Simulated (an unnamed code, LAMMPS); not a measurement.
# Which site? N in place of O in amorphous ZrO2 at 4.89 g/cm^3 (84 atoms), part 2 of 3

Aim: make N in place of O at several sites of amorphous ZrO2 at 4.89 g/cm^3 (84 atoms), relax each, and compare their energies.

unnamed code; Kohn-Sham DFT, PBE, PAW (set soft_2), plane waves.

The cell: 28 Zr and 56 O. The quench rate of 50 K/ps far exceeds what a furnace or splat quench reaches. The starting topology of bonds comes from the classical model. Sampling is at Γ alone, for a cell whose shortest periodic width is 11 Å.

So far. Step 2 (Single point at the start): The r.m.s. force at the start is 0.43 eV/Å. Step 3 (Relaxation): The relaxation converged after 13 steps, 1.90 eV below its start, with a largest force component of 0.036 eV/Å.

**4. Single point at the relaxed geometry**

The electronic structure is read at the final geometry, in a run of its own.

input.yaml

```yaml
crystal:
  lattice:
    - [10.5436, 0.0, 0.0]
    - [0.0, 10.5436, 0.0]
    - [0.0, 0.0, 10.5436]
  atoms:
    - { symbol: Zr, position: [0.67335, 0.27612, 0.32325] }
    - { symbol: Zr, position: [0.97674, 0.69426, 0.91051] }
    - { symbol: Zr, position: [0.03455, 0.07623, 0.39479] }
    - { symbol: Zr, position: [0.73031, 0.88995, 0.31916] }
    - { symbol: Zr, position: [0.46748, 0.50642, 0.93431] }
    - { symbol: Zr, position: [0.44589, 0.55596, 0.40854] }
    [... 72 atom lines left out ...]
    - { symbol: O, position: [0.6348, 0.44923, 0.029] }
    - { symbol: O, position: [0.67824, 0.86096, 0.51099] }
    - { symbol: O, position: [0.06143, 0.57117, 0.24691] }
    - { symbol: O, position: [0.859, 0.0699, 0.91094] }
    - { symbol: O, position: [0.38317, 0.68142, 0.26522] }
    - { symbol: O, position: [0.59435, 0.57621, 0.54488] }
kpoints:
  mp_grid: { grid: [1, 1, 1] }
hamiltonian:
  xc: pbe
scf:
  occupations: { method: fermi_dirac, width: 0.025 }
output:
  forces: true
  stress: true
  populations: true
  dos:
    method: { smearing: { sigma: 0.08 } }
    de: 0.1
    projected: { site_lists: { O: [O], Zr: [Zr] } }
  eigenvalues: true
  write_density: true
  write_potential: true
  volumetric_format: npy
```

Command:

```sh
$ dft run input.yaml --threads 4 --pin off --max-ram 8192MiB --backend cpu --events-out ev --progress --plain --runs-dir out
```

Numbers of over 12 decimals in the logs are rounded to 6 here.

The log of the run:

```text
[...]
Crystal: 84 atoms, lattice volume = 1172.106 Å³
Basis set: ecut = 420 eV, 22983 PW (Γ), exchange–correlation on 144×144×144 points (8 copies of the dense FFT grid, shifted against one another)
Bands: 420, of which v1, the nominal top of the filled ones, is band 336 counted from 1 (335 counted from 0)
Symmetry: 1 space group operations
[...]
k-points: 1
[...]
SCF iter   1: F=—  HF=-149058.430149 eV  |F-HF|=—  |Δ(HF+E_count)|=         —  Δρ=3.93e-3  dr2=1.44e-1  ethr=1.77e-3  ⟨swp⟩=5.0  Hψ=1560  notcnv=0  defer=44
[...]
SCF iter  10: F=-149058.427391 eV  HF=-149058.427391 eV  |F-HF|=8.61e-9  |Δ(HF+E_count)|=   1.24e-7  Δρ=1.24e-6  dr2=2.17e-8  ethr=1.49e-11  ⟨swp⟩=16.0  Hψ=3112  notcnv=0
SCF 1 converged in 10 iterations: F = -149058.427391 eV  dr2 = 2.17e-8
[...]
SCF converged after 10 iterations
Free energy (F): -149058.427391 eV
[...]
Internal energy: -149058.427391 eV  (E = F + TS)
E sigma→0 (E₀):  -149058.427391 eV
Fermi energy:    9.711830 eV
[...]
--- Forces (eV/Å), atoms counted from 1 ---
  atom   1  Zr    -0.00399549    -0.00595933     0.00732060
  atom   2  Zr     0.00913669     0.00092660    -0.00002156
  atom   3  Zr     0.01935219     0.01345226    -0.00210175
  atom   4  Zr    -0.01141925     0.01227270    -0.00906811
  atom   5  Zr     0.01682373     0.01041253    -0.01307548
  atom   6  Zr    -0.00339186    -0.00880961     0.00043823
  atom   7  Zr     0.01552475    -0.00254756     0.00968960
  atom   8  Zr     0.00434108    -0.00126341    -0.00069710
  atom   9  Zr    -0.00526111     0.00376597    -0.01583625
  atom  10  Zr     0.00968035    -0.00338895     0.01293476
  atom  11  Zr     0.02508406    -0.00159353    -0.02662764
  atom  12  Zr    -0.00951907     0.00552551    -0.00030897
  atom  13  Zr     0.01676059    -0.00384109     0.00410358
  atom  14  Zr    -0.00938727    -0.00211434    -0.00242986
[...]
atom  83  O      0.00155739    -0.00457038    -0.01029316
  atom  84  O     -0.00425123     0.01033868     0.00065554
  max |Σ_I F_I| component: 3.65e-5 eV/Å
--- Stress (GPa, compression-positive) ---
       -2.764608       0.056486       0.084422
        0.056486      -2.781295       2.173556
        0.084422       2.173556      -4.320632
  P = ⅓ Tr σ = -3.2888 GPa (-32.888 kbar)
--- Band table (eV) ---
[...]
--- Löwdin populations: 84 sites ---
  site symbol       q [e]
     0     Zr     10.5041
     1     Zr     10.5696
     2     Zr     10.5296
[...]
83      O      6.6668
  spilling = 0.004408 (of n_electrons = 672.000000)
```

Run time: 17 s. Hardware: 4 threads of AMD EPYC 7B13 (Zen 3), shared host; peak memory 1.7 GiB; 63 s of CPU time.

Numbers from this run:

- free energy: -149058.4274 eV
- free energy per atom: -1774.5051 eV/atom
- SCF cycles: 10
- pressure: -3.289 GPa
- r.m.s. force component: 0.00858 eV/Å
- longest force: 0.03777 eV/Å
- Fermi energy: 9.712 eV
- gap (highest filled to lowest empty level): 3.615 eV
- spilling of the projection: 0.004408

Löwdin charges by element and coordination (they lack the spilled electrons, 0.035 e an atom on average):

```tsv
element	coordination	atoms	mean charge (e)	spread	least	most
O	all	56	-0.679	0.0294	-0.735	-0.618
O	2	6	-0.646	0.0162	-0.678	-0.629
O	3	43	-0.68	0.0278	-0.734	-0.618
O	4	7	-0.704	0.0205	-0.735	-0.671
Zr	all	28	1.46	0.0265	1.42	1.51
Zr	5	4	1.47	0.0265	1.43	1.49
Zr	6	20	1.46	0.0258	1.42	1.51
Zr	7	3	1.48	0.0179	1.46	1.50
Zr	8	1	1.50	0	1.50	1.50
```

Density of states as counts of states in windows of 1 eV (from the Fermi level), total and the larger projections:

```tsv
from (eV)	to (eV)	total	O p	Zr d
-10	-7	0.0	0.0	0.0
-7	-6	11.4	7.7	3.0
-6	-5	81.2	56.8	20.9
-5	-4	72.5	55.6	13.5
-4	-3	81.8	69.7	8.7
-3	-2	82.9	76.2	4.5
-2	-1	6.3	5.9	0.3
-1	1	0.0	0.0	0.0
1	2	6.5	0.6	5.5
2	3	61.9	6.5	51.6
3	4	73.0	10.8	56.5
```

The curve was stored every 0.10 eV, coarse against its broadening of 0.08 eV, so these counts are rough.

Between -26 and -10 eV lie 112 more states.

The stored curve holds about 448 of the 672 electrons; the rest, give or take the few that broadening carries across the Fermi level, lie in deeper levels below its range.

The levels nearest the highest filled one (over half full), pooled over k-points and spins:

```tsv
level less the highest filled one (eV)	occupation
-0.330	2
-0.265	2
-0.242	2
-0.181	2
-0.152	2
0	2
3.62	0
3.69	0
3.76	0
3.80	0
3.84	0
3.91	0
```

Valence density in the ac plane at fractional y = 0.694, with atoms of Zr and O within 0.2 Å of it. It is the smooth field of the valence electrons, not physical close to the nuclei.

Values in e/Å³, 13 rows by 16 columns, each cell a mean:
```
2.3 0.3 0.1 0.1 0.1 0.1 0.2 0.9 3.4 1.3 0.1 0.0 0.1 0.1 0.9 3.1
2.5 0.4 0.1 0.0 0.1 0.3 0.4 0.3 0.2 0.1 0.0 0.0 0.1 0.3 1.0 3.2
1.2 2.5 0.6 0.1 0.2 0.7 1.0 0.3 0.1 0.1 0.1 0.1 0.2 0.3 0.2 0.4
1.8 4.7 1.3 1.5 2.2 0.8 0.3 0.1 0.0 0.1 1.2 1.6 0.4 0.1 0.1 0.1
0.2 0.4 0.4 2.9 3.6 1.3 0.1 0.0 0.0 0.3 3.0 3.7 1.3 0.6 0.3 0.1
0.4 1.6 0.9 0.6 1.0 1.4 1.1 0.2 0.1 0.2 0.8 1.1 0.7 2.0 1.1 0.2
1.0 4.9 2.3 0.2 0.4 3.4 3.2 0.3 0.1 0.1 0.1 0.1 0.1 0.4 0.3 0.1
1.7 1.0 0.4 0.1 0.1 0.5 0.5 0.1 0.0 0.0 0.0 0.0 0.1 0.1 0.1 0.9
3.4 1.0 0.1 0.1 0.1 0.7 1.2 0.3 0.0 0.0 0.0 0.2 1.5 1.4 0.4 2.1
0.7 0.3 0.2 0.2 0.3 2.4 4.9 0.8 0.1 0.0 0.0 0.4 3.7 3.2 0.4 0.4
0.1 0.1 0.4 1.6 1.1 0.6 0.7 0.2 0.0 0.0 0.0 0.1 0.4 0.3 0.1 0.0
0.0 0.1 0.4 1.7 1.2 0.2 0.1 0.1 0.1 0.1 0.0 0.0 0.1 0.1 0.0 0.0
0.2 0.1 0.1 0.2 0.4 0.2 0.1 0.8 3.3 1.3 0.1 0.0 0.1 0.2 0.2 0.2
```
Columns run along a (10.5 Å), rows up along c (10.5 Å). Atoms in or near the plane, at fractional coordinates: Zr at (0.98, 0.91), Zr at (0.69, 0.65), Zr at (0.26, 0.66), O at (0.08, 0.74), O at (0.53, 0.99), O at (0.80, 0.28), O at (0.10, 0.50), O at (0.38, 0.27).

Electrostatic potential energy in the ac plane at fractional y = 0.694, with atoms of Zr and O within 0.2 Å of it. With pseudopotentials it is smooth inside the atoms' cores, unlike the true potential.

Ten even steps from '_' (-49 eV) to '@' (15 eV), each cell a mean:
```
::++%%@@@@@@@@@@@@@@@@@@@@@@**::::++@@@@@@@@@@@@@@@@%%**--..
__::##%%@@@@@@@@@@@@@@%%%%%%%%####@@@@@@@@@@@@@@@@@@##--____
__--##@@@@@@@@@@@@@@@@%%%%%%%%@@@@@@@@@@@@@@@@@@@@@@##--____
--**%%@@@@@@@@@@@@@@@@%%%%%%%%@@@@@@@@@@@@@@@@@@@@@@%%**==::
%%##**##@@@@@@@@@@@@%%##%%@@@@@@@@@@@@@@@@@@@@@@@@@@@@%%%%##
%%--..::##%%%%####%%%%%%@@@@@@@@@@@@@@%%%%%%%%@@@@@@@@@@@@@@
%%==::--####==::::==##%%@@@@@@@@@@%%##++----++##@@@@@@@@@@@@
@@%%####%%++..____..++%%@@@@@@@@@@%%**..____..**%%@@@@@@@@@@
@@@@@@@@%%++..____..**%%@@@@@@@@@@%%++..____..++%%%%@@@@@@@@
@@@@@@@@%%##++----++##%%@@@@@@@@@@%%##==....==####++**@@@@@@
@@%%**++##%%%%######++++%%@@@@@@@@@@%%%%####%%%%##++**%%@@@@
@@**::..==%%@@@@@@**::::==@@@@@@@@@@@@@@@@@@@@@@@@%%@@@@@@@@
%%**----**@@@@@@@@##==--**@@@@@@@@@@@@@@@@@@@@@@@@@@@@@@@@%%
****####@@@@@@@@@@@@%%%%%%@@@@@@@@@@@@@@@@@@@@@@@@@@@@%%##**
__::++%%@@@@@@@@@@@@@@@@@@@@@@@@@@@@@@@@@@@@@@@@@@@@@@%%++::
____==##@@@@@@@@@@@@@@%%%%@@@@@@@@@@@@@@@@@@@@%%##%%@@##==__
..::++%%@@@@@@@@@@@@**--==%%@@@@@@@@@@@@@@@@##--::==%%%%**--
**##%%%%@@@@%%%%@@%%==..::**@@@@@@@@@@@@@@@@**::..==%%@@%%##
%%%%@@@@%%########%%**==++%%@@@@@@@@@@@@@@@@%%##**%%@@@@@@%%
@@@@@@%%##++--::++##%%@@@@@@@@@@@@@@@@@@@@%%@@@@@@@@@@@@@@@@
@@@@@@%%##==....--##%%@@@@@@@@@@@@@@@@@@@@@@@@@@@@@@@@@@@@@@
@@@@@@@@%%**====**%%@@@@@@@@@@@@@@@@@@@@@@@@@@@@@@@@@@@@@@@@
@@@@@@@@%%%%####%%%%@@@@@@@@@@####@@@@@@@@@@@@@@@@@@@@@@@@@@
##%%@@@@@@@@@@@@@@@@@@@@@@@@**--::++@@@@@@@@@@@@@@@@@@%%####
```
Columns run along a (10.5 Å; values clipped at the 3rd and 97th percentile), rows up along c (10.5 Å). Atoms in or near the plane, at fractional coordinates: Zr at (0.98, 0.91), Zr at (0.69, 0.65), Zr at (0.26, 0.66), O at (0.08, 0.74), O at (0.53, 0.99), O at (0.80, 0.28), O at (0.10, 0.50), O at (0.38, 0.27).

Filled and empty levels are parted by 3.62 eV (at Γ alone); a semilocal functional tends to put such gaps too low. In a disordered cell it changes from sample to sample, and tail or defect levels can set it. Mean Löwdin charges: O -0.68, Zr +1.46 e (they miss 0.44 % of the electrons, so they add up to more than the cell's charge). The largest share in the top eV of filled states is O p (94 % of the projected weight), and in the lowest eV of empty states Zr d (86 % of the projected weight).

**5. N on a site of O, site O63**

The site has 2 bonded neighbours (Zr2) at 2.01 Å on average, by cutoffs that count no bonds between two metal atoms or like ions. The change is made in the relaxed cell and the atoms are relaxed again, with spin allowed.

input.yaml

```yaml
crystal:
  lattice:
    - [10.5436, 0.0, 0.0]
    - [0.0, 10.5436, 0.0]
    - [0.0, 0.0, 10.5436]
  atoms:
    [... atom lines 1 to 59 left out ...]
    - { symbol: O, position: [0.24912, 0.19783, 0.63823] }
    - { symbol: O, position: [0.13861, 0.33209, 0.13319] }
    - { symbol: O, position: [0.16356, 0.80222, 0.25092] }
    - { symbol: "N", position: [0.52887, 0.67971, 0.99068], spin: 0.6 }
    - { symbol: O, position: [0.12129, 0.57121, 0.98997] }
    - { symbol: O, position: [0.90351, 0.20709, 0.29685] }
    - { symbol: O, position: [0.6854, 0.20023, 0.14603] }
    [... atom lines 67 to 84 left out ...]
magnetization:
  spin_polarized: true
kpoints:
  mp_grid: { grid: [1, 1, 1] }
hamiltonian:
  xc: pbe
scf:
  occupations: { method: fermi_dirac, width: 0.025 }
  lower_state_search: "off"
output:
  forces: true
  eigenvalues: true
relax:
  f_tol: 0.05
  max_steps: 90
```

The log of the run:

```text
[...]
Crystal: 84 atoms, lattice volume = 1172.106 Å³
Basis set: ecut = 420 eV, 22983 PW (Γ), exchange–correlation on 144×144×144 points (8 copies of the dense FFT grid, shifted against one another)
Bands: 421, of which v1, the nominal top of the filled ones, is band 336 counted from 1 (335 counted from 0)
Symmetry: 1 space group operations
[...]
k-points: 1
[...]
Starting moments: Σ|m| = 1.8 μB on 3 of 84 sites
[...]
SCF iter   1: F=—  HF=-148883.316878 eV  |F-HF|=—  |Δ(HF+E_count)|=         —  Δρ=3.31e-2 (↑2.84e-2 ↓3.31e-2)  dr2=6.47e1  dr2_m=4.00e-1  M=0.010 μB ∫|m|=0.290 μB  β_m=0.30  ethr=3.10e-3  ⟨swp⟩=5.0  Hψ=3103  notcnv=0  defer=87
[...]
spin=Collinear: Kerker preconditioning applied to the charge; magnetization (m = ρ↑ − ρ↓) channel mixes plain (no charge-response kernel on spin).
SCF iter   2: F=—  HF=-148877.454123 eV  |F-HF|=—  |Δ(HF+E_count)|=    5.86e0  Δρ=2.30e-2 (↑2.03e-2 ↓2.30e-2)  dr2=3.59e1  dr2_m=1.97e-1  M=0.013 μB ∫|m|=0.222 μB  β_m=0.30  ethr=3.10e-3  ⟨swp⟩=2.0  Hψ=1323  notcnv=0  defer=149
[...]
spin=Collinear: Resta preconditioning applied to the charge; magnetization (m = ρ↑ − ρ↓) channel mixes plain (no charge-response kernel on spin).
SCF iter   3: F=—  HF=-148873.229040 eV  |F-HF|=—  |Δ(HF+E_count)|=    4.23e0  Δρ=1.60e-2 (↑1.26e-2 ↓1.60e-2)  dr2=1.03e1  dr2_m=1.98e-1  M=0.984 μB ∫|m|=1.043 μB  β_m=0.30  ethr=3.10e-3  ⟨swp⟩=2.5  Hψ=1674  notcnv=0  defer=156
SCF iter   4: F=—  HF=-148872.046107 eV  |F-HF|=—  |Δ(HF+E_count)|=    1.18e0  Δρ=9.98e-3 (↑7.44e-3 ↓9.98e-3)  dr2=3.79e0  dr2_m=1.49e-1  M=1.000 μB ∫|m|=1.042 μB  β_m=0.30  ethr=1.54e-3  ⟨swp⟩=2.0  Hψ=1322  notcnv=0  defer=156
[...]
SCF iter   9: F=—  HF=-148871.977623 eV  |F-HF|=—  |Δ(HF+E_count)|=   2.11e-2  Δρ=1.21e-3 (↑1.21e-3 ↓1.15e-3)  dr2=2.95e-3  dr2_m=1.44e-2  M=1.000 μB ∫|m|=1.086 μB  β_m=0.30  ethr=2.16e-6  ⟨swp⟩=2.0  Hψ=1030  notcnv=0  defer=156
[...]
spin-set hold released at iteration 9 (site moments contracting): the magnetisation degrees of freedom join the quasi-Newton model from the next iteration; the mixer history was flushed
SCF iter  10: F=—  HF=-148871.985223 eV  |F-HF|=—  |Δ(HF+E_count)|=   7.60e-3  Δρ=9.34e-4 (↑9.34e-4 ↓8.83e-4)  dr2=1.85e-3  dr2_m=8.51e-3  M=1.000 μB ∫|m|=1.094 μB  β_m=0.65  ethr=4.40e-7  ⟨swp⟩=2.0  Hψ=1102  notcnv=0  defer=156
[...]
SCF iter  14: F=-148871.997959 eV  HF=-148871.997967 eV  |F-HF|=7.22e-6  |Δ(HF+E_count)|=   3.38e-5  Δρ=1.86e-5 (↑1.86e-5 ↓1.85e-5)  dr2=1.62e-5  dr2_m=5.10e-8  M=1.000 μB ∫|m|=1.124 μB  ethr=4.81e-9  ⟨swp⟩=13.0  Hψ=3680  notcnv=0
SCF 1 converged in 14 iterations: F = -148871.997959 eV  dr2 = 1.62e-5
[...]
relax step   1: F+E_penalty+E_count = -148871.99795934 eV  Δ(F+E_penalty+E_count) = +0.000e0 eV  max|allowed force component| = 1.556e0 eV/Å  Δτ_max = 0.0000 Å  (14 SCF iters, dr2 threshold 6.25e-5 eV, accepted)
[... from here on, the SCF cycles and remarks between the steps are left out ...]
relax step   2: F+E_penalty+E_count = -148872.23664095 eV  Δ(F+E_penalty+E_count) = -2.387e-1 eV  max|allowed force component| = 5.050e-1 eV/Å  Δτ_max = 0.1101 Å  (6 SCF iters, dr2 threshold 1.00e-4 eV, accepted)
relax step   3: F+E_penalty+E_count = -148872.29966649 eV  Δ(F+E_penalty+E_count) = -6.303e-2 eV  max|allowed force component| = 2.577e-1 eV/Å  Δτ_max = 0.0822 Å  (7 SCF iters, dr2 threshold 1.59e-5 eV, accepted)
relax step   4: F+E_penalty+E_count = -148872.32313982 eV  Δ(F+E_penalty+E_count) = -2.347e-2 eV  max|allowed force component| = 1.571e-1 eV/Å  Δτ_max = 0.0422 Å  (6 SCF iters, dr2 threshold 7.00e-6 eV, accepted)
relax step   5: F+E_penalty+E_count = -148872.33932186 eV  Δ(F+E_penalty+E_count) = -1.618e-2 eV  max|allowed force component| = 1.214e-1 eV/Å  Δτ_max = 0.0607 Å  (7 SCF iters, dr2 threshold 6.43e-6 eV, accepted)
relax step   6: F+E_penalty+E_count = -148872.34966269 eV  Δ(F+E_penalty+E_count) = -1.034e-2 eV  max|allowed force component| = 8.457e-2 eV/Å  Δτ_max = 0.0500 Å  (6 SCF iters, dr2 threshold 5.48e-6 eV, accepted)
relax step   7: F+E_penalty+E_count = -148872.35414727 eV  Δ(F+E_penalty+E_count) = -4.485e-3 eV  max|allowed force component| = 7.469e-2 eV/Å  Δτ_max = 0.0183 Å  (7 SCF iters, dr2 threshold 3.47e-6 eV, accepted)
relax step   8: F+E_penalty+E_count = -148872.35781401 eV  Δ(F+E_penalty+E_count) = -3.667e-3 eV  max|allowed force component| = 1.682e-1 eV/Å  Δτ_max = 0.1145 Å  (9 SCF iters, dr2 threshold 2.71e-6 eV, accepted)
relax step   9: F+E_penalty+E_count = -148872.37055384 eV  Δ(F+E_penalty+E_count) = -1.274e-2 eV  max|allowed force component| = 6.694e-2 eV/Å  Δτ_max = 0.0184 Å  (6 SCF iters, dr2 threshold 2.21e-5 eV, accepted)
relax step  10: F+E_penalty+E_count = -148872.36923116 eV  Δ(F+E_penalty+E_count) = +1.323e-3 eV  max|allowed force component| = 1.902e-1 eV/Å  Δτ_max = 0.0834 Å  (11 SCF iters, rejected (line search))
relax step  11: F+E_penalty+E_count = -148872.38032011 eV  Δ(F+E_penalty+E_count) = -9.766e-3 eV  max|allowed force component| = 3.915e-2 eV/Å  Δτ_max = 0.0407 Å  (10 SCF iters, accepted)
relax step  12: F+E_penalty+E_count = -148872.37919524 eV  Δ(F+E_penalty+E_count) = +1.125e-3 eV  max|allowed force component| = 1.008e-1 eV/Å  Δτ_max = 0.0975 Å  (10 SCF iters, rejected (line search))
relax step  13: F+E_penalty+E_count = -148872.38629329 eV  Δ(F+E_penalty+E_count) = -5.973e-3 eV  max|allowed force component| = 5.443e-2 eV/Å  Δτ_max = 0.0476 Å  (10 SCF iters, accepted)
relax step  14: F+E_penalty+E_count = -148872.38708561 eV  Δ(F+E_penalty+E_count) = -7.923e-4 eV  max|allowed force component| = 7.199e-2 eV/Å  Δτ_max = 0.0437 Å  (10 SCF iters, accepted)
relax step  15: F+E_penalty+E_count = -148872.39428262 eV  Δ(F+E_penalty+E_count) = -7.197e-3 eV  max|allowed force component| = 8.601e-2 eV/Å  Δτ_max = 0.0750 Å  (7 SCF iters, dr2 threshold 5.18e-6 eV, accepted)
relax step  16: F+E_penalty+E_count = -148872.39803938 eV  Δ(F+E_penalty+E_count) = -3.757e-3 eV  max|allowed force component| = 6.539e-2 eV/Å  Δτ_max = 0.0367 Å  (6 SCF iters, dr2 threshold 7.40e-6 eV, accepted)
relax step  17: F+E_penalty+E_count = -148872.39086403 eV  Δ(F+E_penalty+E_count) = +7.175e-3 eV  max|allowed force component| = 1.268e-1 eV/Å  Δτ_max = 0.1522 Å  (11 SCF iters, rejected (line search))
relax step  18: F+E_penalty+E_count = -148872.40398488 eV  Δ(F+E_penalty+E_count) = -5.945e-3 eV  max|allowed force component| = 4.387e-2 eV/Å  Δτ_max = 0.0742 Å  (10 SCF iters, accepted)
relax step  19: F+E_penalty+E_count = -148872.40338753 eV  Δ(F+E_penalty+E_count) = +5.973e-4 eV  max|allowed force component| = 7.004e-2 eV/Å  Δτ_max = 0.0646 Å  (10 SCF iters, rejected (line search))
relax step  20: F+E_penalty+E_count = -148872.40518902 eV  Δ(F+E_penalty+E_count) = -1.204e-3 eV  max|allowed force component| = 3.755e-2 eV/Å  Δτ_max = 0.0282 Å  (9 SCF iters, accepted)
SCF converged after 9 iterations
Magnetization: 1.0000 μB (336.0000 up, 335.0000 down)
Absolute magnetization: 1.1331 μB (∫|ρ↑−ρ↓|, with the PAW one-centre terms)
[...]
Per-site moments (μB) at R_I (Å): [(-8.726227550577822e-5, 0.840551), (-7.037545605387693e-6, 0.797530), (-8.886625034114183e-6, 0.811449), (3.65725791361932e-5, 0.852195), (-0.00334012, 0.843106), [...]
Free energy (F): -148872.405189 eV
[...]
Internal energy: -148872.405189 eV  (E = F + TS)
E sigma→0 (E₀):  -148872.405189 eV
Fermi energy:    8.896319 eV
[...]
Σ components = -148872.405189   (vs F -148872.405189, Δ=0.00e0)
--- Forces (eV/Å), atoms counted from 1 ---
  atom   1  Zr     0.00377097    -0.00955655    -0.00208488
  atom   2  Zr     0.00493393     0.00777671     0.01130871
  atom   3  Zr     0.00351283     0.00984429     0.00031704
  atom   4  Zr    -0.01441279     0.00934677    -0.00624245
[...]
atom  84  O      0.00115340    -0.00252788     0.00211429
  max |Σ_I F_I| component: 2.16e-5 eV/Å
--- Band table (eV) ---
[...]
--- Relaxed structure (20 steps of the walk, 16 accepted, 0 SCFs on fresh bases) ---
  F+E_penalty+E_count = -148872.40518902 eV   max|allowed force component| = 3.755e-2 eV/Å
  atoms:
    - { symbol: Zr, position: [0.673703, 0.284590, 0.317168] }
    - { symbol: Zr, position: [0.977069, 0.693036, 0.909580] }
    - { symbol: Zr, position: [0.037879, 0.076444, 0.391299] }
    - { symbol: Zr, position: [0.729197, 0.892610, 0.314401] }
[...]
- { symbol: O, position: [0.599463, 0.578677, 0.539798] }
```

It took 8 min on 4 threads; peak memory 2.8 GiB; 31 min of CPU time.

The relaxation converged after 20 steps, 0.407 eV below its start, with a largest force component of 0.038 eV/Å.

The surroundings of the N atom, after relaxation, nearest first, numbered as they follow in the input and with coordinates relative to it.

```tsv
atom	x	y	z	distance (Å)	bonds	moment (μB)
N63	0.00	0.00	0.00	0.00	3	0.65
Zr23	-1.08	1.38	-1.29	2.18	6	0.00
Zr5	-0.97	-1.92	-0.84	2.31	6	0.00
Zr7	1.66	-1.01	1.44	2.41	6	0.00
O79	0.92	-2.44	-0.06	2.61	3	0.03
O50	-1.67	-0.49	-2.21	2.81	3	0.01
O30	-2.63	1.24	0.08	2.91	3	0.04
O53	-2.07	-2.03	0.88	3.03	3	0.01
O83	-1.72	0.16	2.57	3.10	3	0.01
O31	0.46	1.57	-2.68	3.15	3	0.02
O73	3.04	-0.81	-0.10	3.15	3	0.02
O33	-0.04	3.17	-0.58	3.22	3	0.00
```

The column of bonds counts only the pairs O-Zr within 2.98 Å, Zr-N within 2.88 Å; other neighbours, such as metal atoms beside each other in a compound, aren't counted, and periodic images can show an atom twice.

The largest move is 0.41 Å, by N63.

(Part 2 of 3 ends here.)

[Logs are printed without paths, hosts, clocks, repeated set-up lines and the standing remarks that a program may print on its own settings, such as how far it seeks lower states.]

[Hosts, paths, dates, database ids (printed as entryN), source tags and the programs' standing remarks are cut or masked in the printed files.]
